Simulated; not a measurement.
# CCH3 on Al(100), bridge start, 2x2 cell: photoemission fingerprints, part 2 of 5

What would XPS and UPS show for CCH3 on Al(100), bridge start, 2x2 cell?

DFT, PBE, plane-wave PAW, default files, scalar-relativistic.

So far, work function, upper face (eV): step 2 (the clean face) 4.27.

## 3. Relaxation

System of this step: Al20H3C2. The cell holds 25 atoms: 3 H, 2 C and 20 Al. Cell: a = 5.713 Å, b = 5.713 Å, c = 26.410 Å, α = 90.0°, β = 90.0°, γ = 90.0°. It derives from Al. How the cell was made: adsorbate; added: CCH3; site: bridge; coverage 0.25 monolayer; cell: 2x2; on one face. Regions: ad, 5 atoms (3 H and 2 C); L1, 4 atoms (4 Al); L2, 4 atoms (4 Al); L3, 4 atoms (4 Al); rest, 8 atoms (8 Al). Vacuum lies along c.

Levels and vacuum steps follow bond lengths, so the atoms are relaxed first. 12 atoms are held to stand for the bulk. A dipole correction cancels the field between unlike faces.

File input.yaml:

```yaml
crystal:
  lattice:
    - [5.713422792, 0.0, 0.0]
    - [0.0, 5.713422792, 0.0]
    - [0.0, 0.0, 26.41]
  atoms:
    - { symbol: H, position: [0.431961828, 0.0, 0.71601666] }
    - { symbol: H, position: [0.161823897, 0.155773524, 0.71601666] }
    - { symbol: H, position: [0.16203815, 0.844226476, 0.71601666] }
    - { symbol: C, position: [0.250880175, 0.0, 0.701628171] }
    - { symbol: C, position: [0.252115678, 0.0, 0.644831503] }
    - { symbol: Al, position: [0.0, 0.0, 0.589928058] }
    - { symbol: Al, position: [0.5, 0.0, 0.589928058] }
    - { symbol: Al, position: [0.0, 0.5, 0.589928058] }
    - { symbol: Al, position: [0.5, 0.5, 0.589928058] }
    - { symbol: Al, position: [0.25, 0.25, 0.513441878] }
    - { symbol: Al, position: [0.75, 0.25, 0.513441878] }
    - { symbol: Al, position: [0.25, 0.75, 0.513441878] }
    - { symbol: Al, position: [0.75, 0.75, 0.513441878] }
    - { symbol: Al, position: [0.0, 0.0, 0.436955699] }
    - { symbol: Al, position: [0.5, 0.0, 0.436955699] }
    - { symbol: Al, position: [0.0, 0.5, 0.436955699] }
    - { symbol: Al, position: [0.5, 0.5, 0.436955699] }
    - { symbol: Al, position: [0.25, 0.25, 0.360469519] }
    - { symbol: Al, position: [0.75, 0.25, 0.360469519] }
    - { symbol: Al, position: [0.25, 0.75, 0.360469519] }
    - { symbol: Al, position: [0.75, 0.75, 0.360469519] }
    - { symbol: Al, position: [0.0, 0.0, 0.28398334] }
    - { symbol: Al, position: [0.5, 0.0, 0.28398334] }
    - { symbol: Al, position: [0.0, 0.5, 0.28398334] }
    - { symbol: Al, position: [0.5, 0.5, 0.28398334] }
kpoints:
  mp_grid: { grid: [6, 6, 1] }
scf:
  occupations: { method: fermi_dirac, width: 0.05 }
  n_extra_bands: 19
hamiltonian:
  xc: pbe
  pseudopotentials: { kind: paw }
output:
  forces: true
  write_potential: true
  volumetric_format: []
efield:
  axis: 3
  dipole_correction: true
relax:
  f_tol: 0.03
  max_steps: 45
  constraints: [{ sites: [13, 14, 15, 16, 17, 18, 19, 20, 21, 22, 23, 24] }]
```

Started as:

```
$ dft run input.yaml --threads 4 --pin off --max-ram 12288MiB --backend cpu --events-out ev --progress --plain --runs-dir out
```

Numbers of over 12 decimals in the logs are rounded to 6 here.

Log:

```text
[...]
Crystal: 25 atoms, lattice volume = 862.107 Å³
Basis set: ecut = 420 eV, 16909 PW (Γ), exchange–correlation on 80×80×360 points (8 copies of the dense FFT grid, shifted against one another)
Bands: 55, of which v1, the nominal top of the filled ones, is band 36 counted from 1 (35 counted from 0)
Symmetry: 1 space group operations
[...]
k-points: 20 of 36 (time reversal used)
[...]
SCF iter   1: F=—  HF=-11294.783715 eV  |F-HF|=—  |Δ(HF+E_count)|=         —  Δρ=2.68e-3  dr2=2.83e-1  ethr=1.77e-3  p=0.037 e·Å  D=7.76e-3 V/Å  ΔV_dip=-0.21 eV  dr2_dipole=8.72e-2  V_vac-E_F(+/−)=3.95/4.15 eV  ⟨swp⟩=10.4  Hψ=6592  notcnv=0  defer=54
[...]
SCF iter   6: F=-11294.762631 eV  HF=-11294.762631 eV  |F-HF|=7.49e-7  |Δ(HF+E_count)|=   9.22e-6  Δρ=7.23e-6  dr2=7.26e-7  ethr=2.19e-8  p=0.104 e·Å  D=2.18e-2 V/Å  ΔV_dip=-0.58 eV  dr2_dipole=1.14e-7  V_vac-E_F(+/−)=3.70/4.28 eV  ⟨swp⟩=10.4  Hψ=9037  notcnv=0
SCF 1 converged in 6 iterations: F = -11294.762631 eV  dr2 = 7.26e-7
[...]
relax step   1: F+E_penalty+E_count = -11294.76263126 eV  Δ(F+E_penalty+E_count) = +0.000e0 eV  max|allowed force component| = 1.437e0 eV/Å  Δτ_max = 0.0000 Å  (6 SCF iters, dr2 threshold 2.25e-5 eV, accepted)
[...]
SCF iter   5: F=-11294.887329 eV  HF=-11294.887328 eV  |F-HF|=1.83e-6  |Δ(HF+E_count)|=   1.14e-5  Δρ=3.12e-5  dr2=1.38e-5  ethr=1.41e-7  p=0.096 e·Å  D=2.01e-2 V/Å  ΔV_dip=-0.53 eV  dr2_dipole=6.41e-7  V_vac-E_F(+/−)=3.76/4.29 eV  ⟨swp⟩=12.2  Hψ=10100  notcnv=0
SCF 2 converged in 5 iterations: F = -11294.887329 eV  dr2 = 1.38e-5
[...]
relax step   2: F+E_penalty+E_count = -11294.88732949 eV  Δ(F+E_penalty+E_count) = -1.247e-1 eV  max|allowed force component| = 6.533e-1 eV/Å  Δτ_max = 0.1203 Å  (5 SCF iters, dr2 threshold 1.00e-4 eV, accepted)
SCF iter   1: F=—  HF=-11294.925171 eV  |F-HF|=—  |Δ(HF+E_count)|=         —  Δρ=2.28e-3  dr2=1.33e-1  ethr=4.26e-4  p=0.096 e·Å  D=2.01e-2 V/Å  ΔV_dip=-0.53 eV  dr2_dipole=2.51e-2  V_vac-E_F(+/−)=3.76/4.29 eV  ⟨swp⟩=2.4  Hψ=2425  notcnv=0  defer=131
[...]
SCF iter   5: F=-11294.913042 eV  HF=-11294.913041 eV  |F-HF|=1.36e-6  |Δ(HF+E_count)|=   1.06e-6  Δρ=1.72e-5  dr2=3.21e-6  ethr=3.76e-8  p=0.091 e·Å  D=1.90e-2 V/Å  ΔV_dip=-0.50 eV  dr2_dipole=3.51e-7  V_vac-E_F(+/−)=3.79/4.29 eV  ⟨swp⟩=13.0  Hψ=10819  notcnv=0
SCF 3 converged in 5 iterations: F = -11294.913042 eV  dr2 = 3.21e-6
[...]
relax step   3: F+E_penalty+E_count = -11294.91304243 eV  Δ(F+E_penalty+E_count) = -2.571e-2 eV  max|allowed force component| = 5.078e-2 eV/Å  Δτ_max = 0.0396 Å  (5 SCF iters, dr2 threshold 2.67e-5 eV, accepted)
SCF iter   1: F=—  HF=-11294.913454 eV  |F-HF|=—  |Δ(HF+E_count)|=         —  Δρ=4.68e-4  dr2=1.69e-3  ethr=2.67e-4  p=0.091 e·Å  D=1.90e-2 V/Å  ΔV_dip=-0.50 eV  dr2_dipole=2.88e-5  V_vac-E_F(+/−)=3.79/4.29 eV  ⟨swp⟩=3.0  Hψ=2332  notcnv=0  defer=131
[...]
SCF iter   5: F=-11294.914011 eV  HF=-11294.914011 eV  |F-HF|=9.88e-8  |Δ(HF+E_count)|=   1.42e-7  Δρ=2.60e-6  dr2=7.88e-8  ethr=1.41e-10  p=0.091 e·Å  D=1.90e-2 V/Å  ΔV_dip=-0.50 eV  dr2_dipole=7.31e-9  V_vac-E_F(+/−)=3.79/4.29 eV  ⟨swp⟩=10.0  Hψ=8201  notcnv=0
SCF 4 converged in 5 iterations: F = -11294.914011 eV  dr2 = 7.88e-8
relax step   4: F+E_penalty+E_count = -11294.91401143 eV  Δ(F+E_penalty+E_count) = -9.690e-4 eV  max|allowed force component| = 2.067e-2 eV/Å  Δτ_max = 0.0122 Å  (5 SCF iters, accepted)
NSCF: frozen V_eff on 20 k-points
[...]
WARN: The output density's exchange-correlation potential varies sharply where the density is thin. Do not read a vacuum level from v_tot or v_xc, or from such a field of the output density. On a cell that repeats whose density bears no net charge and no dipole along the vacuum's axis use v_es (v_loc + v_h of the components); under efield.dipole_correction with no amplitude use v_es + v_field, which holds any externa [...]
SCF converged after 5 iterations
Free energy (F): -11294.914011 eV
[...]
Internal energy: -11294.845179 eV  (E = F + TS)
E sigma→0 (E₀):  -11294.879595 eV
Entropy (-TS):   -0.068833 eV (-2.753 meV/atom)
Fermi energy:    0.854952 eV
Dipole field:    D = 0.018973 V/Å  (p = 0.090394 e·Å, saw-weighted, corrected)
Work function:   Φ+ = 3.7859 eV   Φ− = 4.2869 eV
[...]
--- Forces (eV/Å), atoms counted from 1 ---
  atom   1  H      0.00147525    -0.00005327    -0.00250943
  atom   2  H      0.00092685     0.00089833    -0.00093318
  atom   3  H      0.00109650    -0.00072957    -0.00097144
  atom   4  C     -0.00135957    -0.00011133     0.01989158
  atom   5  C      0.00900493     0.00008478    -0.00214567
  atom   6  Al    -0.00801887    -0.00003603    -0.00118767
  atom   7  Al     0.02067023    -0.00003491     0.00319799
  atom   8  Al    -0.00907078    -0.00000374    -0.00240494
  atom   9  Al    -0.00849488    -0.00001364    -0.00109353
  atom  10  Al    -0.00042718     0.00604979    -0.00042715
  atom  11  Al    -0.00176548     0.00564511    -0.00658521
  atom  12  Al    -0.00042536    -0.00604891    -0.00041078
  atom  13  Al    -0.00176745    -0.00563830    -0.00660152
  atom  14  Al     0.10456462     0.00000243    -0.04791243
  atom  15  Al    -0.11431646     0.00000309    -0.05889080
  atom  16  Al     0.05821117     0.00000045    -0.02834094
  atom  17  Al    -0.05205226     0.00000379    -0.03329436
  atom  18  Al     0.00205836    -0.06105008     0.13592051
  atom  19  Al     0.00020512    -0.00438852     0.13350149
  atom  20  Al     0.00205750     0.06104360     0.13592477
  atom  21  Al     0.00020531     0.00437937     0.13349774
  atom  22  Al     0.01091668     0.00000158    -0.10755187
  atom  23  Al    -0.01143587     0.00000157    -0.09919463
  atom  24  Al     0.05485925    -0.00000295    -0.08206108
  atom  25  Al    -0.05734863    -0.00000362    -0.07926912
  max |Σ_I F_I| component: 2.31e-4 eV/Å
--- Band table (eV; the first three rows and the last of 20) ---
  k-point 0: bands = [... 32 lower, -0.2952, -0.1191, 0.3029, 0.4104, 0.5252, 0.6706, 0.9486, 1.2008, ... 15 higher]
  k-point 1: bands = [... 32 lower, -0.0872, 0.0350, 0.6448, 0.6587, 0.8288, 1.0081, 1.3345, 1.3591, ... 15 higher]
  k-point 2: bands = [... 32 lower, 0.0151, 0.0648, 0.6966, 0.7825, 1.0160, 1.6575, 1.8881, 2.0114, ... 15 higher]
  k-point 19: bands = [... 32 lower, 1.1420, 1.1593, 1.2112, 1.2171, 1.4734, 1.6224, 1.7958, 1.8059, ... 15 higher]
--- Relaxed structure (4 steps of the walk, 4 accepted, 0 SCFs on fresh bases) ---
  F+E_penalty+E_count = -11294.91401143 eV   max|allowed force component| = 2.067e-2 eV/Å
  atoms:
    - { symbol: H, position: [0.431313, 6.664577428486198e-5, 0.712996] }
    - { symbol: H, position: [0.161244, 0.153801, 0.711286] }
    - { symbol: H, position: [0.161346, 0.846152, 0.711284] }
    - { symbol: C, position: [0.254985, 9.835281307193952e-6, 0.696212] }
    - { symbol: C, position: [0.255940, 9.327008536859197e-6, 0.639515] }
    - { symbol: Al, position: [-0.00473132, 9.456065902117961e-7, 0.591603] }
    - { symbol: Al, position: [0.512622, -1.3963293551444017e-6, 0.591176] }
    - { symbol: Al, position: [-0.0025371, 0.500000, 0.591291] }
    - { symbol: Al, position: [0.493871, 0.499997, 0.591964] }
    - { symbol: Al, position: [0.249986, 0.247492, 0.513349] }
    - { symbol: Al, position: [0.749949, 0.250246, 0.514163] }
    - { symbol: Al, position: [0.249986, 0.752506, 0.513349] }
    - { symbol: Al, position: [0.749949, 0.749753, 0.514163] }
    - { symbol: Al, position: [0.0, 0.0, 0.436955699] }
    - { symbol: Al, position: [0.5, 0.0, 0.436955699] }
    - { symbol: Al, position: [0.0, 0.5, 0.436955699] }
    - { symbol: Al, position: [0.5, 0.5, 0.436955699] }
    - { symbol: Al, position: [0.25, 0.25, 0.360469519] }
    - { symbol: Al, position: [0.750000, 0.25, 0.360469519] }
    - { symbol: Al, position: [0.25, 0.750000, 0.360469519] }
    - { symbol: Al, position: [0.750000, 0.750000, 0.360469519] }
    - { symbol: Al, position: [0.0, 0.0, 0.28398334] }
    - { symbol: Al, position: [0.5, 0.0, 0.28398334] }
    - { symbol: Al, position: [0.0, 0.5, 0.28398334] }
    - { symbol: Al, position: [0.5, 0.5, 0.28398334] }
```

Elapsed: 86 s, on 4 threads of Arm Neoverse V1, shared host; peak memory 1.7 GiB; 5.6 min of CPU time.

The steps of the relaxation:

| step | energy less that of the first step (eV) | largest force component (eV/Å) |
| --- | --- | --- |
| 1 | 0.0000 | 1.4369 |
| 2 | -0.1247 | 0.6533 |
| 3 | -0.1504 | 0.0508 |
| 4 | -0.1514 | 0.0207 |

The atoms that moved most (Å):

| atom | dx | dy | dz | length |
| --- | --- | --- | --- | --- |
| C4 | 0.023 | 0.000 | -0.143 | 0.145 |
| C5 | 0.022 | 0.000 | -0.140 | 0.142 |
| H3 | -0.004 | 0.011 | -0.125 | 0.126 |
| H2 | -0.003 | -0.011 | -0.125 | 0.125 |
| H1 | -0.004 | 0.000 | -0.080 | 0.080 |
| Al7 | 0.072 | 0.000 | 0.033 | 0.079 |
| Al9 | -0.035 | 0.000 | 0.054 | 0.064 |
| Al6 | -0.027 | 0.000 | 0.044 | 0.052 |

Numbers from this step:

```yaml
free_energy: -11294.9140 eV
energy_at_zero_smearing: -11294.8796 eV
smearing_term_ts: 0.06883 eV
fermi_energy: 0.8550 eV
symmetry_operations: 1
work_function_upper_face: 3.785 eV
```

The relaxation ends 6.1 meV an atom lower, with a largest force component of 0.021 eV/Å on the free atoms. For the work function, upper face, step 2 gave 4.27 eV; this run, with 25 atoms, gives 3.79 eV (-11 %).

(Continued in part 3 of 5.)

[Logs are printed without paths, hosts, clocks, repeated set-up lines and the standing remarks that a program may print on its own settings, such as how far it seeks lower states.]

[Hosts, paths, dates, database ids (printed as entryN), source tags and the programs' standing remarks are cut or masked in the printed files.]

[Maps of the electrostatic potential energy from the program leave out the sawtooth potential of an applied field or a dipole correction, so their vacuum need not be flat; work functions include it.]
